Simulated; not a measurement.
## Sb (honeycomb multilayer): the gap up the ladder of methods

Aim: the gap of Sb (honeycomb multilayer) at several levels of theory on one structure, with the time that each takes.

Method: density functionals, hybrids and G0W0, plane waves, PAW.

### 1. Set-up

The cell holds 4 atoms: 4 Sb. Its edges and angles: a = 4.078 Å, b = 4.078 Å, c = 37.800 Å, α = 90.0°, β = 90.0°, γ = 120.0°. Regions: layer 1 (Sb-hc), 2 atoms (2 Sb); layer 2 (Sb-hc), 2 atoms (2 Sb). Vacuum lies along c.

The structure was relaxed with PBE-D3(BJ). The runs that relaxed it are not among those shown. Spin-orbit coupling is left out unless a step names it. The Coulomb interaction is cut off across the vacuum.

### 2. PBE on the 6×6×1 mesh

The cheap functional maps the bands first; the places of the edges decide which points the dearer methods must see.

This step: DFT, PBE, plane waves, PAW; PAW set soft_1.

File input.yaml:

```yaml
crystal:
  lattice:
    - [4.078463948, 0.0, 0.0]
    - [-2.039231974, 3.5320533874, 0.0]
    - [0.0, 0.0, 37.8]
  atoms:
    - { symbol: Sb, position: [0.3333333333, 0.6666666667, 0.4468740392] }
    - { symbol: Sb, position: [0.6666666667, 0.3333333333, 0.4033444523] }
    - { symbol: Sb, position: [0.6666666667, 0.3333333333, 0.5966555477] }
    - { symbol: Sb, position: [0.3333333333, 0.6666666667, 0.5531259608] }
  periodic: [true, true, false]
kpoints:
  mp_grid: { grid: [6, 6, 1] }
  band_path:
    path:
      - [0, 0, 0]
      - [0.5, 0, 0]
      - [0.3333333333333, 0.3333333333333, 0]
      - [0, 0, 0]
    npoints: 10
hamiltonian:
  xc: pbe
  pseudopotentials: { kind: paw, paw: { folder: soft_1 } }
scf:
  occupations: { method: fermi_dirac, width: 0.02 }
  n_extra_bands: 5
output:
  eigenvalues: true
  write_density: true
  write_potential: true
  elf: true
  volumetric_format: npy
```

Run with:

```
dft run input.yaml --threads 4 --pin off --max-ram 17510MiB --backend cpu --events-out ev --progress --plain --runs-dir out
```

Numbers of over 12 decimals in the logs are rounded to 6 here.

The log of the run:

```text
scf.n_extra_bands = 5 over 30 filled bands (N_el = 60.0): the run solves 35 bands
Engine: dft, aarch64-unknown-linux-gnu
Pseudopotentials: kind: paw
Pseudopotential: Sb, paw, valence charge 15, recommended cutoff 420 eV (normal), soft_1/Sb.paw
Functional definition: PBE
  parameter kappa = 0.804
  parameter beta = 0.066725
  exchange = pbe_x(kappa = kappa, mu = beta*pi^2/3)
  correlation = pbe_c(beta = beta)
Crystal: 4 atoms, lattice volume = 544.522 Å³
Basis set: ecut = 420 eV, 10591 PW (Γ)
Bands: 35, of which v1, the nominal top of the filled ones, is band 30 counted from 1 (29 counted from 0)
Symmetry: 12 space group operations
Space group: P-6m2 (ITA 187), of the structure as read, at distance tolerance 8.2e-5 Å
k-points: 7 of 36 (time reversal used)
Non-local potential: Sb, projectors of the file, l = 0: 2, l = 1: 2, l = 2: 2, l = 3: 1
PAW form: soft (Blöchl's): semilocal exchange-correlation on the pseudo side does not see the compensation charge
PAW one-centre angular grid: Sb, 590 points (default); XC on 64 Gauss nodes
Initial density: superposition of atomic densities (neutral atoms: chi_scale 0, normalization atom)
Initial wavefunctions: pseudopotential atomic-orbital guess
Functional: x = pbe(κ = 0.804, μ = 0.219515), c = pbe(β = 0.066725)
iter 1 solved again at ethr=8.11e-4 eV; its pass at ethr=3.10e-3 eV (dr2=4.86e-1 eV) is discarded
SCF iter   1: F=—  HF=-25937.971853 eV  |F-HF|=—  |Δ(HF+E_count)|=         —  Δρ=9.20e-3  dr2=4.88e-1  ethr=8.11e-4  ⟨swp⟩=2.0  Hψ=1801  notcnv=0
preconditioner: auto → Resta (q_TF=auto, 1.889 Å⁻¹)  ε∞=2.0  [insulator: Δε(μ)=1.015 eV  Ē_g=7.160 eV  σ=0.020 eV  W_gap=1.00  n_scr=64 (ndim 8)  ℏωp=7.1 eV  f_vac=0.692  D(μ)=0.00/eV (n_scr^D=0)  ε∞_Penn≈2.0  vacuum switching on, ρ_ref=3.7e-3 e/Å³]
SCF iter   2: F=—  HF=-25937.921025 eV  |F-HF|=—  |Δ(HF+E_count)|=   5.08e-2  Δρ=5.00e-3  dr2=1.36e-1  ethr=8.11e-4  ⟨swp⟩=2.7  Hψ=317  notcnv=0
SCF iter   3: F=—  HF=-25937.912549 eV  |F-HF|=—  |Δ(HF+E_count)|=   8.48e-3  Δρ=7.20e-4  dr2=1.75e-2  ethr=2.27e-4  ⟨swp⟩=3.6  Hψ=448  notcnv=0
SCF iter   4: F=—  HF=-25937.911605 eV  |F-HF|=—  |Δ(HF+E_count)|=   9.44e-4  Δρ=4.98e-4  dr2=6.64e-3  ethr=2.92e-5  ⟨swp⟩=4.0  Hψ=397  notcnv=0
SCF iter   5: F=—  HF=-25937.911487 eV  |F-HF|=—  |Δ(HF+E_count)|=   1.18e-4  Δρ=1.57e-4  dr2=5.05e-4  ethr=1.11e-5  ⟨swp⟩=2.4  Hψ=318  notcnv=0
SCF iter   6: F=—  HF=-25937.911545 eV  |F-HF|=—  |Δ(HF+E_count)|=   5.80e-5  Δρ=3.91e-5  dr2=6.01e-5  ethr=8.41e-7  ⟨swp⟩=2.4  Hψ=310  notcnv=0
SCF iter   7: F=—  HF=-25937.911650 eV  |F-HF|=—  |Δ(HF+E_count)|=   1.05e-4  Δρ=8.61e-6  dr2=6.24e-7  ethr=1.00e-7  ⟨swp⟩=2.9  Hψ=427  notcnv=0
SCF iter   8: F=-25937.911651 eV  HF=-25937.911651 eV  |F-HF|=2.40e-9  |Δ(HF+E_count)|=   1.03e-6  Δρ=2.54e-6  dr2=5.36e-8  ethr=1.67e-10  ⟨swp⟩=9.3  Hψ=1091  notcnv=0
SCF 1 converged in 8 iterations: F = -25937.911651 eV  dr2 = 5.36e-8
[...]
NSCF: frozen V_eff on 31 k-points
WARN: The output density's exchange-correlation potential varies sharply where the density is thin. Do not read a vacuum level from v_tot or v_xc, or from such a field of the output density. On a cell that repeats whose density bears no net charge and no dipole along the vacuum's axis use v_es (v_loc + v_h of the components); under efield.dipole_correction with no amplitude use v_es + v_field, which holds any externa [...]
SCF converged after 8 iterations
Free energy (F): -25937.911651 eV
Harris-Foulkes:  -25937.911651 eV  (|F-HF|=2.40e-9)
Internal energy: -25937.911651 eV  (E = F + TS)
E sigma→0 (E₀):  -25937.911651 eV
Fermi energy:    -4.268695 eV
--- Per-component energies (eV) ---
  E_band       = -1515.705549
  E_kinetic    = 649.081035
  E_local      = -143743.129818  (includes V_loc(G=0)·N_el)
  E_nonlocal   = 1558.932999
  E_hartree    = 70903.860872
  E_xc         = -393.494490
  E_vxc        = -360.202903  (∫ρ·V_xc dr)
  E_paw        = -18174.390860  (= ΣΔE_a)
  E_vpaw       = -1428.100891  (= ΣTr[D̂ρ^β])
  E_aug_tail   = 0.000551  (compensation charges beyond the density's cutoff)
  E_ewald      = 63261.228059
  E_smearing   = -0.000000  (= −TS)
  E_closure    = 0.000000  (closes the sum)
  Σ components = -25937.911651   (vs F -25937.911651, Δ=0.00e0)
--- Band table (eV; the first three rows and the last of 7) ---
  k-point 0: bands = [... 26 lower, -4.7701, -4.7701, -4.7161, -4.7161, -3.2116, -2.7701, -2.0156, -2.0156, ... 1 higher]
  k-point 1: bands = [... 26 lower, -5.8632, -5.3368, -5.2830, -4.8405, -3.1020, -2.8230, -1.5620, -1.5472, ... 1 higher]
  k-point 2: bands = [... 26 lower, -6.0849, -6.0314, -6.0250, -5.3838, -3.8008, -3.2000, -1.9941, -1.3739, ... 1 higher]
  k-point 6: bands = [... 26 lower, -7.0799, -6.7359, -6.5935, -6.3029, -3.6241, -3.1581, -1.6666, -1.6562, ... 1 higher]
```

Elapsed: 9.4 s, on 4 threads of Arm Neoverse V1, shared host; peak memory 0.9 GiB; 36 s of CPU time.

Numbers from this step:

| Item | Value |
| --- | --- |
| filled bands | 30 |
| gap | 0.9153 eV |
| valence top at | Γ |
| conduction bottom at | k = (0.000, 0.333, 0.000) |
| least direct gap | 1.352 eV |
| cell height | 37.8 Å |
| thickness between outer atoms | 7.307 Å |
| ionisation potential (top face) | 4.716 eV |
| electron affinity (top face) | 3.801 eV |

The gap is indirect, with the least direct gap 0.44 eV higher.

### 3. PBE+SOC on the 6×6×1 mesh

Spin-orbit coupling can split or shift the edges; a non-collinear run measures by how much.

This step: DFT, PBE with spin-orbit coupling, plane waves, PAW; PAW set soft_1.

input.yaml, the sections that differ from step 2:

```yaml
kpoints:
  mp_grid: { grid: [6, 6, 1] }
  band_path:
    path:
      - [0.0, 0.0, 0.0]
      - [0.5, 0.0, 0.0]
      - [0.3333333333, 0.3333333333, 0.0]
      - [0.0, 0.3333333333, 0.0]
      - [0.25, 0.0, 0.0]
    npoints: 1
hamiltonian:
  xc: pbe
  pseudopotentials: { kind: paw_fr, paw: { folder: soft_1 } }
scf:
  occupations: { method: fermi_dirac, width: 0.02 }
  n_extra_bands: 10
magnetization:
  noncollinear: true
  spin_orbit: true
# crystal, output: as in step 2
```

The log of the run:

```text
[...]
non-collinear run that drives no moment, with spin-orbit: no starting moment large enough to seed its density (crystal.atoms[].spin), no starting occupations that ask for one, no magnetisation constraint and no magnetic field, so the semilocal B_xc is pinned to zero
Crystal: 4 atoms, lattice volume = 544.522 Å³
Basis set: ecut = 420 eV, 10591 PW (Γ)
Bands: 70, of which v1, the nominal top of the filled ones, is band 60 counted from 1 (59 counted from 0)
Symmetry: 12 space group operations + 12 with time reversal
[...]
k-points: 7 of 36 (time reversal used)
Projection manifold: j_resolved (fully-relativistic pseudo-atomic orbitals)
[...]
SCF iter   1: F=—  HF=-25947.618294 eV  |F-HF|=—  |Δ(HF+E_count)|=         —  Δρ=9.13e-3  dr2=4.87e-1  dr2_m=0.00e0 (ungated)  ethr=8.03e-4  |M|=0.00e0 ∫|m|=0.00e0 μB  |m|>n=0.0e0 m-floor=0.0e0 τ_xc=0.0e0  β_m=0.30  ⟨swp⟩=2.0  Hψ=3485  notcnv=0
[...]
Magnetization: |M| = 0.0000 μB,  M = (+0.0000, +0.0000, +0.0000) μB
Absolute magnetization: 0.0000 μB (∫|m|)
  site 0: m = (+0.0000, +0.0000, +0.0000) μB, |m| = 0.0000 μB  (R = 1.18 Å)
  site 1: m = (+0.0000, +0.0000, +0.0000) μB, |m| = 0.0000 μB  (R = 1.18 Å)
  site 2: m = (+0.0000, +0.0000, +0.0000) μB, |m| = 0.0000 μB  (R = 1.18 Å)
  site 3: m = (+0.0000, +0.0000, +0.0000) μB, |m| = 0.0000 μB  (R = 1.18 Å)
Free energy (F): -25947.558607 eV
[...]
Internal energy: -25947.558607 eV  (E = F + TS)
E sigma→0 (E₀):  -25947.558607 eV
Fermi energy:    -4.136162 eV
[...]
--- Band table (eV; the first three rows and the last of 7) ---
  k-point 0: bands = [... 56 lower, -4.4971, -4.4971, -4.4408, -4.4408, -3.2608, -3.2608, -2.8794, -2.8794, ... 6 higher]
  k-point 1: bands = [... 56 lower, -5.2212, -5.2212, -4.7596, -4.7596, -3.1320, -3.1320, -2.8572, -2.8572, ... 6 higher]
  k-point 2: bands = [... 56 lower, -5.8372, -5.8372, -5.3352, -5.3352, -3.7968, -3.7968, -3.2042, -3.2042, ... 6 higher]
  k-point 6: bands = [... 56 lower, -6.6497, -6.5114, -6.4096, -6.2110, -3.6318, -3.6096, -3.1695, -3.1534, ... 6 higher]
[key lines of the parts left out:]
SCF converged after 8 iterations
```

It took 37 s on 4 threads; peak memory 2.6 GiB; 2.4 min of CPU time.

Numbers from this step:

```
gap                             : 0.6440 eV
valence top at                  : Γ
conduction bottom at            : k = (0.000, 0.333, 0.000)
least direct gap                : 1.180 eV
cell height                     : 37.8 Å
thickness between outer atoms   : 7.307 Å
ionisation potential (top face) : 4.441 eV
electron affinity (top face)    : 3.797 eV
```

The gap stands −0.27 eV against PBE.

### 4. HSE06 on the 3×3×1 mesh

The screened hybrid is the usual rung above semilocal functionals: a quarter of exact exchange, cut off beyond a few ångström.

This step: DFT, HSE06, plane waves, PAW; PAW set soft_1.

Edit input.yaml of step 3 so:

```diff
@@ -12,3 +12,3 @@
 kpoints:
-  mp_grid: { grid: [6, 6, 1] }
+  mp_grid: { grid: [3, 3, 1] }
   band_path:
@@ -22,15 +22,8 @@
 hamiltonian:
-  xc: pbe
-  pseudopotentials: { kind: paw_fr, paw: { folder: soft_1 } }
+  xc: hse06
+  pseudopotentials: { kind: paw, paw: { folder: soft_1 } }
 scf:
-  occupations: { method: fermi_dirac, width: 0.02 }
-  n_extra_bands: 10
-magnetization:
-  noncollinear: true
-  spin_orbit: true
+  occupations: { method: fixed }
+  n_extra_bands: 5
 output:
   eigenvalues: true
-  write_density: true
-  write_potential: true
-  elf: true
-  volumetric_format: npy
```

The log of the run:

```text
[...]
davidson cushion auto → on  (no smearing: the cushion is to keep the highest requested band from converging to the state above it; pin scf.eigensolver.cushion to override)
Crystal: 4 atoms, lattice volume = 544.522 Å³
Basis set: ecut = 420 eV, 10591 PW (Γ)
Bands: 35, of which v1, the nominal top of the filled ones, is band 30 counted from 1 (29 counted from 0)
[... 1 set-up line as in the run before ...]
[...]
k-points: 3 of 9 (time reversal used)
[...]
Internal energy: -25954.197601 eV  (E = F + TS)
E sigma→0 (E₀):  -25954.197601 eV
Fermi energy:    -4.977972 eV
[...]
--- Band table (eV) ---
  k-point 0: bands = [... 26 lower, -5.0352, -5.0352, -4.9780, -4.9780, -2.7358, -2.2727, -1.6118, -1.6118, ... 1 higher]
  k-point 1: bands = [... 26 lower, -6.4621, -6.4050, -6.3524, -5.6120, -3.5100, -2.8681, -1.5897, -0.9406, ... 1 higher]
  k-point 2: bands = [... 26 lower, -7.5376, -7.1401, -6.9950, -6.6407, -3.3550, -2.8438, -1.2605, -1.2388, ... 1 higher]
  the weakly bound empty levels are not read free of the cell's end (exact_exchange)
[key lines of the parts left out:]
Free energy (F): -25954.197601 eV
```

Run time: 88 s. Hardware: 4 threads; peak memory 3.7 GiB.

Numbers from this step:

```yaml
gap: 1.468 eV
valence_top_at: Γ
conduction_bottom_at: k = (0.000, 0.333, 0.000)
least_direct_gap: 1.865 eV
ionisation_potential_top_face: 4.978 eV
electron_affinity_top_face: 3.510 eV
```

The gap stands +0.55 eV against PBE.

### 5. G0W0@PBE, 3×3×1 mesh, 647 empty bands, screening to 65 eV, PAW set soft_1 files

G0W0 replaces the xc potential by the self-energy, built once from these orbitals. Only a window of levels is corrected, while the sums run over the empty bands that the input names. This step takes PAW set soft_1 files.

This step: G0W0 on PBE, plane waves, PAW; PAW set soft_1.

Edit input.yaml of step 4 so:

```diff
@@ -13,12 +13,4 @@
   mp_grid: { grid: [3, 3, 1] }
-  band_path:
-    path:
-      - [0.0, 0.0, 0.0]
-      - [0.5, 0.0, 0.0]
-      - [0.3333333333, 0.3333333333, 0.0]
-      - [0.0, 0.3333333333, 0.0]
-      - [0.25, 0.0, 0.0]
-    npoints: 1
 hamiltonian:
-  xc: hse06
+  xc: pbe
   pseudopotentials: { kind: paw, paw: { folder: soft_1 } }
@@ -26,4 +18,8 @@
   occupations: { method: fixed }
-  n_extra_bands: 5
-output:
-  eigenvalues: true
+  convergence: { dr2_threshold: 1.0e-10 }
+gw:
+  n_empty_bands: 647
+  ecut_chi: 65.0
+  qp_bands: [v2, c2]
+  qp_kpoints: band_edges
+  screening: { model: contour_deformation }
```

The log of the run:

```text
[...]
Crystal: 4 atoms, lattice volume = 544.522 Å³
Basis set: ecut = 420 eV, 10591 PW (Γ)
Bands: 36, of which v1, the nominal top of the filled ones, is band 30 counted from 1 (29 counted from 0)
[... 1 set-up line as in the run before ...]
[...]
k-points: 3 of 9 (time reversal used)
[...]
1    31     -3.6296    -7.2420    -3.2728   -10.5013  0.7327    -3.6432    -3.6432  root
     1    32     -3.0258    -7.5221    -3.5501   -11.1611  0.7170    -2.9366    -2.9370  root
     2    29     -6.4241   -14.2750     1.7964   -12.2186  0.6736    -6.6932    -6.6841  root
     2    30     -6.1280   -14.2311     1.4881   -12.5324  0.7007    -6.3404    -6.3386  root
     2    31     -3.4491    -6.5863    -3.2559    -9.8188  0.7280    -3.4726    -3.4726  root
     2    32     -2.9796    -6.9865    -3.4449   -10.4770  0.7101    -2.9340    -2.9342  root
[key lines of the parts left out:]
SCF converged after 11 iterations
Free energy (F): -25937.165783 eV
Fermi energy:    -4.521325 eV
```

Run time: 3.9 min. Hardware: 4 threads; peak memory 6.6 GiB; 15 min of CPU time.

This step gave:

```
bands summed                                 : 677
plane waves in the screening matrix          : 667
G0W0 gap on the mesh                         : 1.104 eV
k of the valence top                         : 0, 0, 0
k of the conduction bottom                   : 0, 0.3333, 0
starting gap on the mesh                     : 0.8917 eV
least direct G0W0 gap on the computed points : 1.732 eV
```

The gap on the mesh goes from 0.89 eV to 1.10 eV, a correction of +0.21 eV. Between the two edge states, bare exchange in place of the xc potential would open the gap by 4.78 eV, and correlation takes back 4.57 eV. The start differs from the 0.92 eV found before because the density comes from another mesh.

### 6. All levels together

Times are wall times on 4 threads of Arm Neoverse V1, shared host, good to a factor of about two. G0W0 rows are gaps on the mesh, lowered by the amount that the mesh misses the start's edges, a rough step that assumes the same correction there, and left as they are where G0W0 moved an edge. Each GW time includes its own self-consistent start, and the row with a band path holds that path's cost.

```
   level   mesh  empty bands, cutoff  gap (eV)  least direct gap (eV)     time
     PBE  6×6×1                    -      0.92                   1.35    9.4 s
 PBE+SOC  6×6×1                    -      0.64                   1.18     37 s
   HSE06  3×3×1                    -      1.47                   1.87     88 s
G0W0@PBE  3×3×1           647, 65 eV      1.10                      -  3.9 min
```

### 7. Summary of results

```
PBE              : 0.92 eV
PBE+SOC          : 0.64 eV
HSE06            : 1.47 eV
G0W0@PBE         : 1.10 eV (677 bands)
how G0W0 is read : gap on the mesh, lowered by the amount that the mesh misses the start's edges, a rough step that assumes the same correction there
known limits     : not at the basis limit; coarse mesh for a sheet; no spin-orbit coupling
```

What this shows: The lowest rung within 0.25 eV of G0W0@PBE is PBE (0.92 eV). Of the functionals, PBE lies nearest G0W0@PBE (−0.19 eV), at 0.041 times its time. Spin-orbit coupling changes the PBE gap by −0.27 eV; only rows marked SOC hold it. Bands and cutoff are finite, so the gap is not at the basis limit. The miss can reach some tenths of an eV and take either sign; the mesh is an error of its own. The mesh in the plane is coarse for a sheet; gap and any exciton binding can still move on denser ones.

[Paths, hosts, dates, memory and timing lines, banners, echoed tables and standing remarks are left out of the program output.]

[Logs are printed without paths, hosts, clocks, repeated set-up lines and the standing remarks that a program may print on its own settings, such as how far it seeks lower states.]

[Runs of the session that timed out or met a known fault of the program may be left out.]

[Cells called generated may have been cut or substituted from an entry of the Crystallography Open Database or the Materials Project.]

[Hosts, paths, dates, database ids (printed as entryN), source tags and the programs' standing remarks are cut or masked in the printed files.]
